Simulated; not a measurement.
## A ladder of settings on twisted h-AlN/h-SiC alternating trilayer, 46.83° (114 atoms)

Aim: see how far forces, energy and gap of twisted h-AlN/h-SiC alternating trilayer, 46.83° (114 atoms) move when the settings change, and what each change costs. A setting counts as converged where the r.m.s. difference of forces stays under 1 % of the r.m.s. force.

Program: an electronic-structure code. Level of theory: Kohn-Sham DFT, PBE+D3(BJ), PAW (set soft_2), plane waves. Results are calculated unless marked as measured.

Report form: the programs' logs are mostly left out.

### Step 1. Starting point

The cell holds 114 atoms: 38 Al, 38 N, 19 Si and 19 C. Its edges and angles: a = 13.578 Å, b = 13.578 Å, c = 20.350 Å, α = 90.0°, β = 90.0°, γ = 120.0°. It derives from AlN and SiC. h-AlN (a = 3.13 Å) under h-SiC (a = 3.1 Å), alternating trilayer, commensurate cell of 19 unit cells a layer, twist 46.83 deg, both strained to the mean lattice constant; facing planes 3.16, 3.19 Å apart; 14 Å of vacuum; layers as built, displaced by a Gaussian of 0.01 Å. Regions: layer 1, 38 atoms (19 Al and 19 N); layer 2, 38 atoms (19 Si and 19 C); layer 3, 38 atoms (19 Al and 19 N). Vacuum lies along c.

Before any run, some limits are plain. Only the Γ point is sampled in the main run, in a cell whose shortest periodic width is 12 Å.

### Step 2. Plane-wave single point

The first run fixes the reference, at a cutoff of 420 eV.

Input file input.yaml:

```yaml
crystal:
  lattice:
    - [13.578, 0.0, 0.0]
    - [-6.789, 11.75889, 0.0]
    - [0.0, 0.0, 20.35]
  atoms:
    - { symbol: Al, position: [0.17526, 0.77311, 0.34372] }
    - { symbol: "N", position: [0.19408, 0.65144, 0.34386] }
    - { symbol: Al, position: [0.28036, 0.03471, 0.34397] }
    - { symbol: "N", position: [0.29824, 0.91356, 0.3434] }
    - { symbol: Al, position: [0.12217, 0.13874, 0.34316] }
    - { symbol: "N", position: [0.14173, 0.01754, 0.34347] }
    - { symbol: Al, position: [0.2291, 0.40451, 0.3441] }
    - { symbol: "N", position: [0.24615, 0.28161, 0.34398] }
    - { symbol: Al, position: [0.3331, 0.66555, 0.34387] }
    - { symbol: "N", position: [0.35049, 0.54282, 0.3434] }
    - { symbol: Al, position: [0.43691, 0.92925, 0.34462] }
    - { symbol: "N", position: [0.45583, 0.80749, 0.3438] }
    - { symbol: Al, position: [0.3861, 0.29893, 0.34548] }
    - { symbol: "N", position: [0.40352, 0.17436, 0.3446] }
    - { symbol: Al, position: [0.49251, 0.56158, 0.34371] }
    - { symbol: "N", position: [0.50968, 0.43962, 0.34386] }
    - { symbol: Al, position: [0.59698, 0.82376, 0.34406] }
    - { symbol: "N", position: [0.61332, 0.70302, 0.34368] }
    - { symbol: Al, position: [0.70172, 0.08692, 0.34418] }
    - { symbol: "N", position: [0.72038, 0.96662, 0.34408] }
    - { symbol: Al, position: [0.54342, 0.19271, 0.34439] }
    - { symbol: "N", position: [0.56287, 0.07047, 0.34413] }
    - { symbol: Al, position: [0.64916, 0.45569, 0.3434] }
    - { symbol: "N", position: [0.6674, 0.33358, 0.34447] }
    - { symbol: Al, position: [0.75218, 0.71799, 0.34368] }
    - { symbol: "N", position: [0.77052, 0.59607, 0.34355] }
    - { symbol: Al, position: [0.85887, 0.9818, 0.34368] }
    - { symbol: "N", position: [0.87542, 0.85913, 0.34432] }
    - { symbol: Al, position: [0.80769, 0.35205, 0.34382] }
    - { symbol: "N", position: [0.82405, 0.22596, 0.34403] }
    - { symbol: Al, position: [0.91238, 0.61259, 0.34461] }
    - { symbol: "N", position: [0.92821, 0.49043, 0.34374] }
    - { symbol: Al, position: [0.0167, 0.87632, 0.34405] }
    - { symbol: "N", position: [0.03498, 0.75449, 0.34434] }
    - { symbol: Al, position: [0.96605, 0.24487, 0.34355] }
    - { symbol: "N", position: [0.98114, 0.12213, 0.34321] }
    - { symbol: Al, position: [0.06993, 0.50811, 0.34367] }
    - { symbol: "N", position: [0.08746, 0.38618, 0.34359] }
    - { symbol: Si, position: [0.75373, 0.0343, 0.49961] }
    - { symbol: C, position: [0.77281, 0.17496, 0.49939] }
    - { symbol: Si, position: [0.80613, 0.45446, 0.49981] }
    - { symbol: C, position: [0.82545, 0.59699, 0.49838] }
    - { symbol: Si, position: [0.649, 0.19327, 0.49918] }
    - { symbol: C, position: [0.66589, 0.33386, 0.49946] }
    - { symbol: Si, position: [0.48947, 0.92861, 0.49936] }
    - { symbol: C, position: [0.50899, 0.07042, 0.49903] }
    - { symbol: Si, position: [0.70264, 0.61477, 0.4987] }
    - { symbol: C, position: [0.7181, 0.75302, 0.49956] }
    - { symbol: Si, position: [0.54346, 0.35022, 0.49995] }
    - { symbol: C, position: [0.55986, 0.49194, 0.4997] }
    - { symbol: Si, position: [0.38547, 0.08664, 0.49965] }
    - { symbol: C, position: [0.40413, 0.22843, 0.49886] }
    - { symbol: Si, position: [0.59706, 0.77218, 0.49889] }
    - { symbol: C, position: [0.61411, 0.91265, 0.49903] }
    - { symbol: Si, position: [0.43889, 0.50997, 0.5006] }
    - { symbol: C, position: [0.45543, 0.6484, 0.49938] }
    - { symbol: Si, position: [0.28039, 0.24401, 0.49866] }
    - { symbol: C, position: [0.29835, 0.38636, 0.49891] }
    - { symbol: Si, position: [0.12232, 0.98315, 0.50072] }
    - { symbol: C, position: [0.14032, 0.12225, 0.49992] }
    - { symbol: Si, position: [0.33394, 0.66721, 0.49934] }
    - { symbol: C, position: [0.35099, 0.80649, 0.49935] }
    - { symbol: Si, position: [0.17533, 0.40301, 0.49912] }
    - { symbol: C, position: [0.19335, 0.54435, 0.49905] }
    - { symbol: Si, position: [0.01787, 0.14157, 0.49831] }
    - { symbol: C, position: [0.03594, 0.28137, 0.49931] }
    - { symbol: Si, position: [0.85993, 0.87675, 0.49929] }
    - { symbol: C, position: [0.87662, 0.01722, 0.49986] }
    - { symbol: Si, position: [0.22905, 0.82385, 0.49874] }
    - { symbol: C, position: [0.24578, 0.96409, 0.49947] }
    - { symbol: Si, position: [0.06988, 0.56132, 0.49897] }
    - { symbol: C, position: [0.08819, 0.7022, 0.49879] }
    - { symbol: Si, position: [0.91236, 0.29831, 0.49904] }
    - { symbol: C, position: [0.92974, 0.43816, 0.49844] }
    - { symbol: Si, position: [0.9666, 0.7201, 0.4983] }
    - { symbol: C, position: [0.98226, 0.85942, 0.49926] }
    - { symbol: Al, position: [0.17573, 0.77234, 0.65586] }
    - { symbol: "N", position: [0.19363, 0.64883, 0.65537] }
    [... 30 atom lines left out ...]
    - { symbol: Al, position: [0.01726, 0.87737, 0.65577] }
    - { symbol: "N", position: [0.0355, 0.75468, 0.65616] }
    - { symbol: Al, position: [0.9655, 0.24643, 0.65664] }
    - { symbol: "N", position: [0.98211, 0.12297, 0.65641] }
    - { symbol: Al, position: [0.0693, 0.50862, 0.65596] }
    - { symbol: "N", position: [0.08802, 0.38612, 0.65585] }
kpoints:
  mp_grid: { grid: [1, 1, 1] }
hamiltonian:
  xc: pbe
  dispersion: d3bj
scf:
  occupations: { method: gaussian, width: 0.05 }
output:
  forces: true
  populations: true
  dos:
    method: { smearing: { sigma: 0.15 } }
    de: 0.1
    projected:
      site_lists:
        Al: [Al]
        C: [C]
        "N": ["N"]
        Si: [Si]
        layer_1: [0, 1, 2, 3, 4, 5, 6, 7, 8, 9, 10, 11, 12, 13, 14, 15, 16, 17, 18, 19, 20, 21, 22, 23, 24, 25, 26, 27, 28, 29, 30, 31, 32, 33, 34, 35, 36, 37]
        layer_2: [38, 39, 40, 41, 42, 43, 44, 45, 46, 47, 48, 49, 50, 51, 52, 53, 54, 55, 56, 57, 58, 59, 60, 61, 62, 63, 64, 65, 66, 67, 68, 69, 70, 71, 72, 73, 74, 75]
        layer_3: [76, 77, 78, 79, 80, 81, 82, 83, 84, 85, 86, 87, 88, 89, 90, 91, 92, 93, 94, 95, 96, 97, 98, 99, 100, 101, 102, 103, 104, 105, 106, 107, 108, 109, 110, 111, 112, 113]
  eigenvalues: true
  write_density: true
  write_potential: true
  volumetric_format: npy
  elf: true
```

Launch:

```bash
$ dft run input.yaml --threads 4 --pin off --max-ram 8192MiB --backend cpu --events-out ev --progress --plain --runs-dir out
```

Wall time 42 s (4 threads of AMD EPYC 7R43, shared host); peak memory 3.6 GiB; 2.6 min of CPU time.

The program notes that the exchange-correlation potential is rough where the density is thin.

The run gave:

```yaml
free_energy: -51937.8597 eV
free_energy_per_atom: -455.5953 eV/atom
scf_cycles: 9
r_m_s_force_component: 0.3421 eV/Å
longest_force: 1.334 eV/Å
fermi_energy: 0.9655 eV
spacing_of_highest_filled_and_lowest_empty_level: 1.972 eV
potential_in_mid_vacuum_over_the_fermi_level: 3.861 eV
potential_4p5_a_over_the_upper_face: 3.854 eV
potential_4p5_a_under_the_lower_face: 3.868 eV
spilling_of_the_projection: 0.01025
```

The r.m.s. force component of 0.34 eV/Å sets the scale for the differences below.

### Step 3. RPW86 exchange with PBE correlation+rVV10

The model changes to rPW86 exchange with PBE correlation+rVV10: the semilocal functional is swapped along with the treatment of dispersion, so the differences belong to both.

This step: Kohn-Sham DFT, rPW86 exchange with PBE correlation+rVV10, PAW (set soft_2), plane waves.

input.yaml: that of step 2 with these lines changed.

```diff
@@ -10,4 +10,4 @@
 hamiltonian:
-  xc: pbe
-  dispersion: d3bj
+  xc: { exchange: rpw86, correlation: pbe }
+  dispersion: rvv10
 scf:
@@ -18,3 +18,3 @@
   dos:
-    method: { smearing: { sigma: 0.15 } }
+    method: { smearing: { sigma: 0.1 } }
     de: 0.1
@@ -30,5 +30 @@
   eigenvalues: true
-  write_density: true
-  write_potential: true
-  volumetric_format: npy
-  elf: true
```

Wall time 86 s (4 threads); peak memory 4.8 GiB; 5.5 min of CPU time.

Keys that differ from the reference: hamiltonian.dispersion = "rvv10", hamiltonian.xc removed, hamiltonian.xc.correlation = "pbe" and hamiltonian.xc.exchange = "rpw86".

Forces differ from the reference by 71 meV/Å r.m.s., 21 % of their size; the gap by +0.012 eV. It took 86 s and 11 cycles; the reference's time can't be set against it, since the two runs asked for unlike analyses.

### Step 4. Accuracy high

The program's preset is set to high. The cutoff stays at 420 eV, so this doesn't test the plane-wave basis.

This step: Kohn-Sham DFT, PBE+D3(BJ), PAW (set soft_2), plane waves.

input.yaml: that of step 3 with these lines changed.

```diff
@@ -10,4 +10,4 @@
 hamiltonian:
-  xc: { exchange: rpw86, correlation: pbe }
-  dispersion: rvv10
+  xc: pbe
+  dispersion: d3bj
 scf:
@@ -18,3 +18,3 @@
   dos:
-    method: { smearing: { sigma: 0.1 } }
+    method: { smearing: { sigma: 0.15 } }
     de: 0.1
@@ -30 +30,2 @@
   eigenvalues: true
+accuracy: high
```

Wall time 49 s (4 threads); peak memory 3.9 GiB.

Forces differ from the reference by 0.001 meV/Å r.m.s., 3.0e-4 % of their size. The change had no effect here: energy, forces and cycles are those of the reference.

### Step 5. K-mesh 2×2×1

Large cells are often run on few k-points; this run checks whether the reference had enough.

input.yaml: that of step 4 with these lines changed.

```diff
@@ -8,3 +8,3 @@
 kpoints:
-  mp_grid: { grid: [1, 1, 1] }
+  mp_grid: { grid: [2, 2, 1] }
 hamiltonian:
@@ -16,5 +16,5 @@
   forces: true
-  populations: true
+  populations: intrinsic
   dos:
-    method: { smearing: { sigma: 0.15 } }
+    method: { smearing: { sigma: 0.1 } }
     de: 0.1
@@ -30,2 +30 @@
   eigenvalues: true
-accuracy: high
```

Wall time 5 min (4 threads); peak memory 7.3 GiB.

The program notes that it cut back its work space to fit the memory limit.

Forces differ from the reference by 9.5 meV/Å r.m.s., 2.8 % of their size, over a tolerance of 1 %; the energy by +0.73 meV/atom and the gap by -0.61 eV. It took 5 min and 9 cycles; the reference's time can't be set against it, since the two runs asked for unlike analyses. This is the tighter run, so the reference isn't converged in this setting (nor is this run shown to be).

### Step 6. Cutoff 200 eV

A lower cutoff means fewer plane waves; the question is what that does to the forces. It goes from 420 to 200 eV.

input.yaml: that of step 5 with these lines changed.

```diff
@@ -8,3 +8,3 @@
 kpoints:
-  mp_grid: { grid: [2, 2, 1] }
+  mp_grid: { grid: [1, 1, 1] }
 hamiltonian:
@@ -16,5 +16,5 @@
   forces: true
-  populations: intrinsic
+  populations: true
   dos:
-    method: { smearing: { sigma: 0.1 } }
+    method: { smearing: { sigma: 0.08 } }
     de: 0.1
@@ -30 +30,3 @@
   eigenvalues: true
+basis:
+  ecutwfc: "200 eV"
```

The job ended after 22 s (4 threads; peak memory 1.4 GiB).

The program notes that the cutoff lies under the one recommended for these potentials.

Forces differ from the reference by 43 meV/Å r.m.s., 12 % of their size, far over a tolerance of 1 %; the energy by +1551 meV/atom and the gap by -0.053 eV. The setting is coarser than the default on purpose.

### Step 7. Functional PBEsol+D3(BJ)

PBEsol restores the gradient expansion of exchange for slowly varying densities and usually gives shorter bonds in solids than PBE. Besides, the parameters of the dispersion term change with the functional.

This step: Kohn-Sham DFT, PBEsol+D3(BJ), PAW (set soft_2), plane waves.

input.yaml: that of step 6 with these lines changed.

```diff
@@ -10,3 +10,3 @@
 hamiltonian:
-  xc: pbe
+  xc: pbesol
   dispersion: d3bj
@@ -18,3 +18,3 @@
   dos:
-    method: { smearing: { sigma: 0.08 } }
+    method: { smearing: { sigma: 0.1 } }
     de: 0.1
@@ -30,3 +30 @@
   eigenvalues: true
-basis:
-  ecutwfc: "200 eV"
```

The job ended after 59 s (4 threads; peak memory 3.6 GiB).

Forces differ from the reference by 19 meV/Å r.m.s., 5.6 % of their size; the gap by -0.031 eV. It took 59 s and 9 cycles; the reference's time can't be set against it, since the two runs asked for unlike analyses.

### Step 8. Isolated slab (cell lengthened by the program)

Periodic images along the normal couple through the vacuum; this run cuts them off.

This step: Kohn-Sham DFT, PBE+D3(BJ), PAW (set soft_2), plane waves.

input.yaml: that of step 7 with these lines changed.

```diff
@@ -7,2 +7,3 @@
     [... the 114 atom lines of step 2 ...]
+  periodic: [true, true, false]
 kpoints:
@@ -10,3 +11,3 @@
 hamiltonian:
-  xc: pbesol
+  xc: pbe
   dispersion: d3bj
@@ -18,3 +19,3 @@
   dos:
-    method: { smearing: { sigma: 0.1 } }
+    method: { smearing: { sigma: 0.15 } }
     de: 0.1
@@ -30 +31,4 @@
   eigenvalues: true
+  write_density: true
+  write_potential: true
+  volumetric_format: npy
```

Elapsed: 2 min, on 4 threads; peak memory 6.1 GiB; 7.2 min of CPU time.

The program notes that it set the height of the cell itself.

Forces differ from the reference by 0.56 meV/Å r.m.s., 0.16 % of their size; the energy by +0.41 meV/atom. It took 2 min and 10 cycles; the reference's time can't be set against it, since the two runs asked for unlike analyses.

Numbers from this run:

```
free energy                                      : -51937.8133 eV
free energy per atom                             : -455.5949 eV/atom
SCF cycles                                       : 10
r.m.s. force component                           : 0.3421 eV/Å
longest force                                    : 1.334 eV/Å
Fermi energy                                     : -3.861 eV
gap (highest filled to lowest empty level) : 1.972 eV
potential 4.5 Å over the upper face              : 3.843 eV
potential 4.5 Å under the lower face             : 3.88 eV
spilling of the projection                       : 0.01025
```

Length of the force by element:

| element | coordination | atoms | mean length of the force (eV/Å) | spread | least | most |
| --- | --- | --- | --- | --- | --- | --- |
| Al | all | 38 | 0.516 | 0.245 | 0.0854 | 1.33 |
| C | all | 19 | 0.590 | 0.281 | 0.143 | 1.23 |
| N | all | 38 | 0.557 | 0.212 | 0.258 | 1.17 |
| Si | all | 19 | 0.527 | 0.197 | 0.188 | 0.861 |

Löwdin charges by element (they lack the spilled electrons, 0.041 e an atom on average):

| element | coordination | atoms | mean charge (e) | spread | least | most |
| --- | --- | --- | --- | --- | --- | --- |
| Al | all | 38 | 1.14 | 0.0068 | 1.13 | 1.16 |
| C | all | 19 | -0.955 | 0.0218 | -0.999 | -0.927 |
| N | all | 38 | -1.08 | 0.0059 | -1.09 | -1.07 |
| Si | all | 19 | 1.08 | 0.0172 | 1.05 | 1.11 |

By region:

| region | atoms | mean length of the force (eV/Å) |
| --- | --- | --- |
| layer 1 | 38 | 0.582 |
| layer 2 | 38 | 0.558 |
| layer 3 | 38 | 0.491 |

Density of states as counts of states in windows of 1 eV (from the Fermi level), total and the larger projections:

| from (eV) | to (eV) | total | N p | layer 2 | layer 3 | layer 1 | Al p | C p |
| --- | --- | --- | --- | --- | --- | --- | --- | --- |
| -14 | -13 | 37.2 | 0.1 | 4.5 | 16.1 | 16.4 | 8.5 | 0.2 |
| -13 | -12 | 18.7 | 0.0 | 18.1 | 0.2 | 0.2 | 0.1 | 1.0 |
| -12 | -11 | 5.3 | 0.0 | 5.2 | 0.0 | 0.0 | 0.0 | 0.2 |
| -11 | -9 | 0.0 | 0.0 | 0.0 | 0.0 | 0.0 | 0.0 | 0.0 |
| -9 | -8 | 23.9 | 0.1 | 23.5 | 0.2 | 0.2 | 0.1 | 11.8 |
| -8 | -7 | 0.1 | 0.0 | 0.1 | 0.0 | 0.0 | 0.0 | 0.0 |
| -7 | -6 | 20.5 | 10.2 | 5.5 | 7.6 | 7.3 | 1.5 | 3.1 |
| -6 | -5 | 63.1 | 24.2 | 26.0 | 18.2 | 18.5 | 5.3 | 14.5 |
| -5 | -4 | 56.0 | 31.3 | 13.8 | 21.2 | 20.6 | 5.5 | 9.0 |
| -4 | -3 | 55.4 | 26.2 | 19.7 | 17.6 | 17.5 | 8.0 | 13.3 |
| -3 | -2 | 84.6 | 59.4 | 14.2 | 34.4 | 34.7 | 9.0 | 10.5 |
| -2 | -1 | 36.4 | 24.6 | 9.0 | 13.1 | 13.3 | 1.7 | 7.6 |
| -1 | 0 | 1.8 | 1.0 | 0.7 | 0.5 | 0.6 | 0.0 | 0.6 |
| 0 | 1 | 1.2 | 0.1 | 0.9 | 0.1 | 0.1 | 0.2 | 0.2 |
| 1 | 2 | 20.7 | 1.0 | 14.7 | 2.2 | 2.3 | 1.9 | 3.5 |
| 2 | 3 | 29.9 | 1.8 | 13.9 | 5.5 | 5.3 | 3.9 | 2.3 |
| 3 | 4 | 35.3 | 3.8 | 6.1 | 10.9 | 10.5 | 14.0 | 2.4 |
| 4 | 5 | 78.5 | 6.0 | 16.8 | 22.6 | 22.4 | 29.7 | 6.0 |

Between -16 and -14 eV lie 53 more states.

The levels nearest the highest filled one (over half full), pooled over k-points and spins:

| level less the highest filled one (eV) | occupation |
| --- | --- |
| -0.255 | 2 |
| -0.225 | 2 |
| -0.188 | 2 |
| -0.169 | 2 |
| -0.135 | 2 |
| 0 | 2 |
| 1.97 | 0 |
| 2.18 | 0 |
| 2.20 | 0 |
| 2.21 | 0 |
| 2.22 | 0 |
| 2.37 | 0 |

Planar average of the electrostatic potential energy along the normal, with the Fermi level as zero, after a running mean with a triangular window 4 Å wide at its base:

| height (Å) | potential energy (eV) |
| --- | --- |
| 0.0 | 3.88 |
| 1.0 | 3.88 |
| 2.0 | 3.88 |
| 3.1 | 3.87 |
| 4.1 | 3.75 |
| 5.3 | 1.61 |
| 6.3 | -3.01 |
| 7.3 | -4.49 |
| 8.3 | -2.67 |
| 9.4 | -5.86 |
| 10.4 | -8.22 |
| 11.4 | -3.75 |
| 12.4 | -2.97 |
| 13.5 | -4.71 |
| 14.6 | -0.38 |
| 15.7 | 3.17 |
| 16.7 | 3.80 |
| 17.7 | 3.84 |
| 18.7 | 3.84 |
| 19.8 | 3.84 |
| 20.8 | 3.84 |
| 21.8 | 3.84 |
| 23.0 | 3.84 |
| 24.0 | 3.84 |
| 25.0 | 3.84 |
| 26.0 | 3.84 |
| 27.1 | 3.85 |
| 28.1 | 3.86 |
| 29.1 | 3.87 |
| 30.1 | 3.88 |
| 31.2 | 3.88 |
| 32.3 | 3.88 |
| 33.4 | 3.88 |
| 34.4 | 3.88 |
| 35.4 | 3.88 |
| 36.4 | 3.88 |

### Step 9. Functional LDA (no dispersion)

LDA has no gradient correction and tends to overbind. Besides, the dispersion term is dropped.

This step: Kohn-Sham DFT, LDA, PAW (set soft_2), plane waves.

input.yaml: that of step 8 with these lines changed.

```diff
@@ -7,3 +7,2 @@
     [... the 114 atom lines of step 2 ...]
-  periodic: [true, true, false]
 kpoints:
@@ -11,4 +10,3 @@
 hamiltonian:
-  xc: pbe
-  dispersion: d3bj
+  xc: lda
 scf:
@@ -19,3 +17,3 @@
   dos:
-    method: { smearing: { sigma: 0.15 } }
+    method: { smearing: { sigma: 0.08 } }
     de: 0.1
@@ -31,4 +29 @@
   eigenvalues: true
-  write_density: true
-  write_potential: true
-  volumetric_format: npy
```

Run time: 46 s. Hardware: 4 threads; peak memory 3.3 GiB.

Keys that differ from the reference: hamiltonian.dispersion removed and hamiltonian.xc = "lda".

Forces differ from the reference by 19 meV/Å r.m.s., 5.5 % of their size; the gap by -0.030 eV.

### Step 10. Cutoff 350 eV

A lower cutoff means fewer plane waves; the question is what that does to the forces. It goes from 420 to 350 eV.

This step: Kohn-Sham DFT, PBE+D3(BJ), PAW (set soft_2), plane waves.

input.yaml: that of step 9 with these lines changed.

```diff
@@ -10,3 +10,4 @@
 hamiltonian:
-  xc: lda
+  xc: pbe
+  dispersion: d3bj
 scf:
@@ -29 +30,3 @@
   eigenvalues: true
+basis:
+  ecutwfc: "350 eV"
```

It took 34 s on 4 threads; peak memory 2.9 GiB; 2.1 min of CPU time.

Forces differ from the reference by 2.1 meV/Å r.m.s., 0.61 % of their size, within a tolerance of 1 %; the energy by +25 meV/atom.

(Continued in part 2 of 2.)

[Logs are printed without paths, hosts, clocks, repeated set-up lines and the standing remarks that a program may print on its own settings, such as how far it seeks lower states.]

[Hosts, paths, dates, database ids (printed as entryN), source tags and the programs' standing remarks are cut or masked in the printed files.]
